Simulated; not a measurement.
Consider Cu(110).

The structure is that after relaxation.

The cell holds 4 atoms: 4 Cu. Cell: a = 3.610 Å, b = 2.553 Å, c = 21.829 Å, α = 90.0°, β = 90.0°, γ = 90.0°. Vacuum lies along c.

```xyz
4
Lattice="3.6100 0.0000 0.0000 0.0000 2.5527 0.0000 0.0000 0.0000 21.8290" Properties=species:S:1:pos:R:3
Cu    1.8050    1.2763    9.0000
Cu    0.0000    0.0000   10.2763
Cu    1.8050    1.2763   11.6287
Cu    0.0000    0.0000   12.7950
```

Method: plane-wave DFT, PBE, built-in PAW. Run with cutoff 420 eV, 12×12×1 k-mesh, smearing width 0.1 eV, metal Cu, face 110, adsorbate La, site hollow, 4 layers, coverage 0, PAW set soft 2. Values taken over the cell's volume include its vacuum. The main runs have no spin polarisation; a magnetic state could lie lower and would change these results.

Running mean over 1.276 Å of the planar mean; the ramp of the sawtooth is left out.

What does the calculation give for the electron's electrostatic potential energy less the Fermi level against z?

In the vacuum the potential turns flat, and its height over the Fermi level, 4.43 eV, is the work function of the face beside that plateau.

Table of electron's electrostatic potential energy less the Fermi level by z:

| z (Å) | electron's electrostatic potential energy less the Fermi level (eV) |
| --- | --- |
| 3.0 | 4.43 |
| 3.5 | 4.43 |
| 4.0 | 4.43 |
| 4.5 | 4.43 |
| 5.0 | 4.43 |
| 5.5 | 4.42 |
| 6.0 | 4.40 |
| 6.5 | 4.35 |
| 7.0 | 4.17 |
| 7.5 | 3.53 |
| 8.0 | 0.975 |
| 8.5 | -3.83 |
| 9.0 | -7.52 |
| 9.5 | -8.51 |
| 10.0 | -8.65 |
| 10.5 | -8.34 |
| 11.0 | -8.19 |
| 11.5 | -8.78 |
| 12.0 | -9.65 |
| 12.5 | -9.29 |
| 13.0 | -6.67 |
| 13.5 | -1.85 |
| 14.0 | 2.39 |
| 14.5 | 3.90 |
| 15.0 | 4.28 |
| 15.5 | 4.39 |
| 16.0 | 4.42 |
| 16.5 | 4.43 |
| 17.0 | 4.43 |
| 17.5 | 4.43 |
| 18.0 | 4.43 |
| 18.5 | 4.43 |

Wall times in the study that this comes from, which may hold more runs than are used here (PBE, cutoff 420 eV), all on 4 threads of Intel Xeon Platinum 8259CL at 2.50GHz (Skylake/Cascade Lake), shared host:

| run | formula | atoms | k-mesh | wall time |
| --- | --- | --- | --- | --- |
| relaxation of atoms | Cu | 4 | 12×12×1 | 45 s |
| relaxation of atoms | LaCu36 | 37 | 4×4×1 | 57 min |
| relaxation of atoms and DOS | LaCu16 | 17 | 6×6×1 | 15 min |

[Logs are printed without paths, hosts, clocks, repeated set-up lines and the standing remarks that a program may print on its own settings, such as how far it seeks lower states.]

[Hosts, paths, dates, database ids (printed as entryN), source tags and the programs' standing remarks are cut or masked in the printed files.]

[Maps of the electrostatic potential energy from the program leave out the sawtooth potential of an applied field or a dipole correction, so their vacuum need not be flat; planar profiles and work functions include it.]
